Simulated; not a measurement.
# SrHfO3 (model cell, started as cubic perovskite with Hf in the octahedra): a soft mode frozen in, part 3 of 3

Aim: this structure of SrHfO3 (model cell, started as cubic perovskite with Hf in the octahedra) is to be tested for unstable modes, and one is followed downhill.

DFT PBEsol, scalar-relativistic, plane waves, PAW; PAW set soft_1.

So far. Step 5 (Energy along the mode, all amplitudes (two of the runs …): The lowest of the steps tried is at 0.45 Å, 35.2 meV/atom below the parent; the bottom of the well need not coincide with a step. Step 7 (The new phase in its own primitive cell): The largest force component left is 0.10 meV/Å and the pressure is 0.000 GPa, within the tolerances set. The cell now holds 13.52 Å³/atom. The relaxed cell has a, b, c = 5.769, 8.100, 5.786 Å (conventional setting).

The structure was built from a prototype and need not be the compound's stable phase.

## (8) Modes of the new phase, k-mesh 6×6×6

A relaxed structure may still be a saddle point, so its zone-centre modes are computed. The response to a homogeneous field gives the Born charges and the dielectric tensor.

Contents of input.yaml:

```yaml
crystal:
  lattice:
    - [-2.8842504591, 4.0498658922, 2.8930430533]
    - [2.8842504591, -4.0498658922, 2.8930430533]
    - [2.8842504591, 4.0498658922, -2.8930430533]
  atoms:
    - { symbol: Sr, position: [0.2396517938, 0.9896517938, 0.25] }
    - { symbol: Sr, position: [0.7603482062, 0.0103482062, 0.75] }
    - { symbol: Hf, position: [0.5, 0.5, 0.0] }
    - { symbol: Hf, position: [0.0, 0.5, 0.5] }
    - { symbol: O, position: [0.3308599843, 0.5808599843, 0.75] }
    - { symbol: O, position: [0.6691400157, 0.4191400157, 0.25] }
    - { symbol: O, position: [0.2057006064, 0.0, 0.7057006064] }
    - { symbol: O, position: [0.7942993936, 0.0, 0.2942993936] }
    - { symbol: O, position: [0.2057006064, 0.5, 0.2057006064] }
    - { symbol: O, position: [0.7942993936, 0.5, 0.7942993936] }
kpoints:
  mp_grid: { grid: [6, 6, 6] }
hamiltonian:
  xc: pbesol
  pseudopotentials: { kind: paw, paw: { folder: soft_1 }, xc_functional: pbe }
scf:
  occupations: { method: fixed }
output:
  eigenvalues: true
phonons:
  method: dfpt
  dielectric: true
  rigid_motions: translations
```

Started as:

```bash
> dft run input.yaml --threads 8 --pin off --max-ram 16384MiB --backend cpu --events-out ev --progress --plain --runs-dir out
```

Numbers of over 12 decimals in the logs are rounded to 6 here.

Output:

```text
[...]
Crystal: 10 atoms, lattice volume = 135.173 Å³
Basis set: ecut = 420 eV, 2669 PW (Γ), exchange–correlation on 80×80×80 points (8 copies of the dense FFT grid, shifted against one another)
Bands: 65, of which v1, the nominal top of the filled ones, is band 54 counted from 1 (53 counted from 0)
Symmetry: 8 space group operations
k-points: 112 of 216 (irreducible under 1 space group operation, time reversal used)
[...]
SCF iter   1: F=—  HF=-41568.340895 eV  |F-HF|=—  |Δ(HF+E_count)|=         —  Δρ=9.14e-2  dr2=9.00e0  ethr=3.10e-3  ⟨swp⟩=5.2  Hψ=25138  notcnv=0  defer=833
[...]
SCF iter  14: F=-41565.986012 eV  HF=-41565.986012 eV  |F-HF|=2.18e-11  |Δ(HF+E_count)|=  2.91e-11  Δρ=1.21e-7  dr2=2.19e-11  ethr=1.00e-12  ⟨swp⟩=18.8  Hψ=56471  notcnv=0
SCF 1 converged in 14 iterations: F = -41565.986012 eV  dr2 = 2.19e-11
[...]
NSCF: frozen V_eff on 5 k-points
DFPT response loops at Γ: preconditioner auto → none (the input reference at scf.mixing.eps_inf says where Resta's filter doesn't serve); β = 0.50; Broyden in place of MSR1
SCF converged after 14 iterations
Free energy (F): -41565.986012 eV
[...]
Internal energy: -41565.986012 eV  (E = F + TS)
E sigma→0 (E₀):  -41565.986012 eV
Fermi energy:    10.329222 eV
[...]
--- Band table (eV; the first three rows and the last of 112) ---
  k-point 0: bands = [... 50 lower, 10.1432, 10.1691, 10.2731, 10.3292, 14.3311, 14.5991, 14.7106, 15.4491, ... 7 higher]
  k-point 1: bands = [... 50 lower, 9.9905, 10.1057, 10.1494, 10.1551, 14.6508, 14.9022, 14.9530, 15.8797, ... 7 higher]
  k-point 2: bands = [... 50 lower, 9.8219, 9.9117, 9.9723, 10.0796, 15.3808, 15.5472, 15.5754, 16.6711, ... 7 higher]
  k-point 111: bands = [... 50 lower, 9.5870, 10.0070, 10.0912, 10.3151, 14.7720, 16.0344, 16.3699, 16.9428, ... 7 higher]
--- Phonons (Γ-DFPT): 12 representative perturbations + reference, on 112 of 216 k-points (Σ response iterations 54) ---
  k mesh reduced under 1 symmetry operation, with k and −k counted as one. Each operation leaves every solved perturbation unchanged. A smaller set is not considered because the run solves the response to a homogeneous field
  ASR residual: 8.899e-5 → 0.000e0 eV/Å²; symmetrization residual: 1.604e-5 eV/Å²
  ASR residual per site (eV/Å²): 2.57e-5 2.57e-5 1.76e-5 1.76e-5 8.90e-5 8.90e-5 6.45e-5 6.45e-5 6.45e-5 6.45e-5
  Γ frequencies (cm⁻¹): 0.00 0.00 0.00 73.82 85.05 86.75 130.17 130.70 140.27 147.14 152.28 177.84 182.42 193.60 205.30 207.94 242.42 242.70 248.50 256.71 308.02 376.41 387.57 414.02 515.85 524.08 548.78 585.90 592.59 807.46
  ε∞ (high-frequency dielectric tensor):
        4.443706     0.000000     0.000000
        0.000000     4.455430     0.000000
        0.000000     0.000000     4.520835
  ε⁰ (static dielectric tensor: ions relaxed, cell fixed):
       50.425711     0.000000     0.000000
        0.000000    31.996110     0.000000
        0.000000     0.000000    25.029162
  ε⁰ − ε∞ (ionic part):
       45.982005     0.000000     0.000000
        0.000000    27.540680     0.000000
        0.000000     0.000000    20.508327
  softest optical mode at Γ: 73.82 cm⁻¹; the repairs (sum rule, projections) moved no ω² at Γ by more than (3.12 cm⁻¹)²
  Born effective charges Z* (e; rows j = field, columns β = displacement):
    site 0:
         2.50554   -0.00000    0.00000
         0.00000    2.41340    0.00000
         0.00000   -0.00000    2.63242
    site 1:
         2.50554   -0.00000    0.00000
        -0.00000    2.41340    0.00000
         0.00000   -0.00000    2.63242
    site 2:
         5.59032   -0.00000    0.00000
        -0.00000    5.74682   -0.28489
         0.00000    0.52034    5.76161
    site 3:
         5.59032   -0.00000    0.00000
        -0.00000    5.74682    0.28489
         0.00000   -0.52034    5.76161
    site 4:
        -1.74169   -0.00000    0.00000
         0.00000   -4.43763    0.00000
         0.00000   -0.00000   -2.03728
    site 5:
        -1.74169   -0.00000    0.00000
        -0.00000   -4.43763    0.00000
         0.00000   -0.00000   -2.03728
    site 6:
        -3.17709   -0.00000   -1.31918
         0.00000   -1.86129    0.00000
        -1.27055    0.00000   -3.17837
    site 7:
        -3.17709    0.00000   -1.31918
        -0.00000   -1.86129    0.00000
        -1.27055    0.00000   -3.17837
    site 8:
        -3.17709    0.00000    1.31918
        -0.00000   -1.86129    0.00000
         1.27055   -0.00000   -3.17837
    site 9:
        -3.17709   -0.00000    1.31918
         0.00000   -1.86129    0.00000
         1.27055    0.00000   -3.17837
  Z* charge neutrality: 5.205e-5 e pre-enforcement
  k-mesh period / interband length: 34.6 Å / 1.61 Å = 21.52 at k = (0.0000, 0.0000, 0.0000), direct gap 4.002 eV — 14 or more, which is no proof of convergence
  optical modes at Γ without the LO–TO term, one row a degenerate level:
      ω (cm⁻¹)  modes    IR ((D/Å)²/amu)
         73.82      1             0.0000
[...]
optical modes at Γ + LO–TO along q̂ = [1.0000, 0.0000, 0.0000]:
      ω (cm⁻¹)  modes    IR ((D/Å)²/amu)
[...]
optical modes at Γ + LO–TO along q̂ = [0.0000, 1.0000, 0.0000]:
      ω (cm⁻¹)  modes    IR ((D/Å)²/amu)
[...]
optical modes at Γ + LO–TO along q̂ = [0.0000, 0.0000, 1.0000]:
      ω (cm⁻¹)  modes    IR ((D/Å)²/amu)
[...]
256.71      1             0.0000
        291.40      1             0.4922
        376.41      1             0.0000
        387.57      1             0.0000
        414.02      1             0.0000
        422.74      1            12.2536
        515.85      1            31.1844
        524.08      1            36.3280
        585.90      1             0.0000
        592.59      1             0.0000
        709.81      1            78.9423
        807.46      1             0.0000
```

Wall time 9.1 min (8 threads of Intel Xeon at 2.70GHz, shared host); peak memory 4.1 GiB; 57 min of CPU time.

This step gave:

- sum-rule residual before enforcement: 8.90e-5 eV/Å²
- miss of the charge sum rule: 5.21e-5 e
- point group: mmm
- highest optical mode at the zone centre (no LO-TO term): 807.5 cm⁻¹
- lowest optical zone-centre mode: 73.82 cm⁻¹
- mean high-frequency dielectric constant: 4.473
- largest Born charge (third of the trace): 5.700 e
- mean static dielectric constant: 35.82
- top of the zone-centre spectrum with the field: 807.5 cm⁻¹

Without the LO-TO term. Patterns of degenerate modes are one choice out of their space. Modes at Γ, with each element's share of the kinetic energy:

| mode | frequency (cm⁻¹) | symmetry | Sr % | Hf % | O % |
| --- | --- | --- | --- | --- | --- |
| 1 | 0.0 | acoustic | 28 | 57 | 15 |
| 2 | 0.0 | acoustic | 28 | 57 | 15 |
| 3 | 0.0 | acoustic | 28 | 57 | 15 |
| 4 | 73.8 | B2g | 46 | 0 | 54 |
| 5 | 85.0 | B1g | 0 | 0 | 100 |
| 6 | 86.8 | B3u | 55 | 8 | 38 |
| 7 | 130.2 | B3g | 99 | 0 | 1 |
| 8 | 130.7 | B2u | 71 | 20 | 9 |
| 9 | 140.3 | B2g | 53 | 0 | 47 |
| 10 | 147.1 | Ag | 96 | 0 | 4 |
| 11 | 152.3 | B1u | 68 | 30 | 2 |
| 12 | 177.8 | B2u | 0 | 56 | 44 |
| 13 | 182.4 | B3u | 17 | 21 | 62 |
| 14 | 193.6 | B1u | 3 | 69 | 28 |
| 15 | 205.3 | Au | 0 | 64 | 36 |
| 16 | 207.9 | B3u | 0 | 14 | 86 |
| 17 | 242.4 | B1u | 0 | 36 | 64 |
| 18 | 242.7 | Au | 0 | 36 | 64 |
| 19 | 248.5 | B2u | 1 | 67 | 32 |
| 20 | 256.7 | Ag | 4 | 0 | 96 |
| 21 | 308.0 | B1u | 1 | 7 | 92 |
| 22 | 376.4 | B2g | 1 | 0 | 99 |
| 23 | 387.6 | B3g | 1 | 0 | 99 |
| 24 | 414.0 | Ag | 0 | 0 | 100 |
| 25 | 515.9 | B2u | 0 | 1 | 99 |
| 26 | 524.1 | B3u | 0 | 1 | 99 |
| 27 | 548.8 | B1u | 0 | 1 | 99 |
| 28 | 585.9 | B3g | 0 | 0 | 100 |
| 29 | 592.6 | B1g | 0 | 0 | 100 |
| 30 | 807.5 | B3g | 0 | 0 | 100 |

Displacements in mode 4 (73.8 cm⁻¹), the largest set to 1:
```
Sr1 -0.47  0.00  0.00
Sr2  0.47  0.00  0.00
Hf3  0.00  0.00  0.00
Hf4  0.00  0.00  0.00
O5   1.00  0.00  0.00
O6  -1.00  0.00  0.00
O7   0.00 -0.47  0.00
O8   0.00  0.47  0.00
O9   0.00  0.47  0.00
O10  0.00 -0.47  0.00
```

Displacements in mode 22 (376.4 cm⁻¹), the largest set to 1:
```
Sr1 -0.08  0.00  0.00
Sr2  0.08  0.00  0.00
Hf3  0.00  0.00  0.00
Hf4  0.00  0.00  0.00
O5  -1.00  0.00  0.00
O6   1.00  0.00  0.00
O7   0.00 -0.84  0.00
O8   0.00  0.84  0.00
O9   0.00  0.84  0.00
O10  0.00 -0.84  0.00
```

Optical modes at the zone centre, without and with the macroscopic field of the longitudinal modes; each column is sorted by frequency, so a row need not hold one and the same mode. Modes with and without the field, by row:

| rank among optical modes | no field (cm⁻¹) | q along (1, 0, 0) (cm⁻¹) | q along (0, 1, 0) (cm⁻¹) | q along (0, 0, 1) (cm⁻¹) |
| --- | --- | --- | --- | --- |
| 1 | 73.8 | 73.8 | 73.8 | 73.8 |
| 2 | 85 | 85 | 85 | 85 |
| 3 | 86.8 | 122.3 | 86.8 | 86.8 |
| 4 | 130.2 | 130.2 | 130.2 | 130.2 |
| 5 | 130.7 | 130.7 | 137.2 | 130.7 |
| 6 | 140.3 | 140.3 | 140.3 | 140.3 |
| 7 | 147.1 | 147.1 | 147.1 | 147.1 |
| 8 | 152.3 | 152.3 | 152.3 | 152.9 |
| 9 | 177.8 | 177.8 | 182.4 | 177.8 |
| 10 | 182.4 | 186.8 | 193.6 | 182.4 |
| 11 | 193.6 | 193.6 | 205.3 | 205.3 |
| 12 | 205.3 | 205.3 | 207.9 | 207.9 |
| 13 | 207.9 | 242.4 | 219.2 | 212.7 |
| 14 | 242.4 | 242.7 | 242.4 | 242.7 |
| 15 | 242.7 | 248.5 | 242.7 | 248.5 |
| 16 | 248.5 | 256.7 | 256.7 | 256.7 |
| 17 | 256.7 | 308 | 308 | 291.4 |
| 18 | 308 | 363 | 376.4 | 376.4 |
| 19 | 376.4 | 376.4 | 385.5 | 387.6 |
| 20 | 387.6 | 387.6 | 387.6 | 414 |
| 21 | 414 | 414 | 414 | 422.7 |
| 22 | 515.9 | 515.9 | 524.1 | 515.9 |
| 23 | 524.1 | 548.8 | 548.8 | 524.1 |
| 24 | 548.8 | 585.9 | 585.9 | 585.9 |
| 25 | 585.9 | 592.6 | 592.6 | 592.6 |
| 26 | 592.6 | 700.7 | 688.6 | 709.8 |
| 27 | 807.5 | 807.5 | 807.5 | 807.5 |

Born charge (rows field, columns displacement) (e), principal values of the symmetric part by kind of site:

| atom | atoms with these values | low | middle | high | mean |
| --- | --- | --- | --- | --- | --- |
| Sr1 | 2 | 2.41 | 2.51 | 2.63 | 2.52 |
| Hf3 | 2 | 5.59 | 5.64 | 5.87 | 5.70 |
| O5 | 2 | -4.44 | -2.04 | -1.74 | -2.74 |
| O7 | 4 | -4.47 | -1.88 | -1.86 | -2.74 |

In full for O7:

```
-3.18  0.00 -1.32
 0.00 -1.86  0.00
-1.27  0.00 -3.18
```

High-frequency dielectric tensor:

```
4.44 0.00 0.00
0.00 4.46 0.00
0.00 0.00 4.52
```

Static dielectric tensor (ions relaxed, fixed cell):

```
50.43  0.00  0.00
 0.00 32.00  0.00
 0.00  0.00 25.03
```

Transverse modes. Infrared lines, with heights relative to the strongest:

| position (cm⁻¹) | relative intensity |
| --- | --- |
| 74 | 0.0 |
| 85 | 0.0 |
| 87 | 39 |
| 130 | 0.0 |
| 131 | 16 |
| 140 | 0.0 |
| 147 | 0.0 |
| 152 | 1.4 |
| 178 | 82 |
| 182 | 17 |
| 194 | 59 |
| 205 | 0.0 |
| 208 | 88 |
| 242 | 80 |
| 243 | 0.0 |
| 248 | 60 |
| 257 | 0.0 |
| 308 | 31 |
| 376 | 0.0 |
| 388 | 0.0 |
| 414 | 0.0 |
| 516 | 86 |
| 524 | 100 |
| 549 | 82 |
| 586 | 0.0 |
| 593 | 0.0 |
| 808 | 0.0 |

Before it was imposed, the acoustic sum rule was missed by 8.9e-5 eV/Å² and the charge sum rule by 5.2e-5 e. Small misses are needed for a sound result but don't prove that mesh and cutoff are converged. The lowest optical mode is real, 73.8 cm⁻¹.

## (9) Summary of results

| Property | Result |
| --- | --- |
| unstable mode of the parent | q = (-0.5, -0.5, -0.5), 176i cm⁻¹ |
| depth at the lowest point sampled | 35.2 meV/atom |
| largest atomic shift at that point | 0.45 Å |
| space group reached (within 0.01 Å) | Imma |
| energy gained over the parent (first relaxation, on the mesh of the frozen mode) | 42.5 meV/atom |
| volume per atom, phase reached | 13.5 Å³ |
| gap on the k-mesh, phase reached | 4.00 eV |
| lowest optical zone-centre mode, phase reached | 73.8 cm⁻¹ |
| highest optical mode at the zone centre (no LO-TO term), phase reached | 807 cm⁻¹ |

Along this mode the structure falls into Imma, 42.5 meV/atom below the parent. At the parent's cell the well is 35.17 meV/atom deep on the steps tried, with its lowest point at a shift of 0.45 Å. Relaxing atoms and cell changes the gain by +7.32 meV/atom against the lowest step (energies at zero smearing). The new phase has no imaginary mode at the zone centre of its cell; other wavevectors were not checked. Of the 4 patterns followed to their end from this parent, this one reaches the lowest energy. Each path keeps the symmetry of its pattern, so a lower phase may lie along a pattern not tried. Spin-orbit coupling is left out, which can matter for the heavy elements here. The PAW files were made for PBE and serve the other functionals too. The starting cell was built on a prototype and not taken from a measurement, so the phase need not exist.

[Logs are printed without paths, hosts, clocks, repeated set-up lines and the standing remarks that a program may print on its own settings, such as how far it seeks lower states.]

[Hosts, paths, dates, database ids (printed as entryN), source tags and the programs' standing remarks are cut or masked in the printed files.]
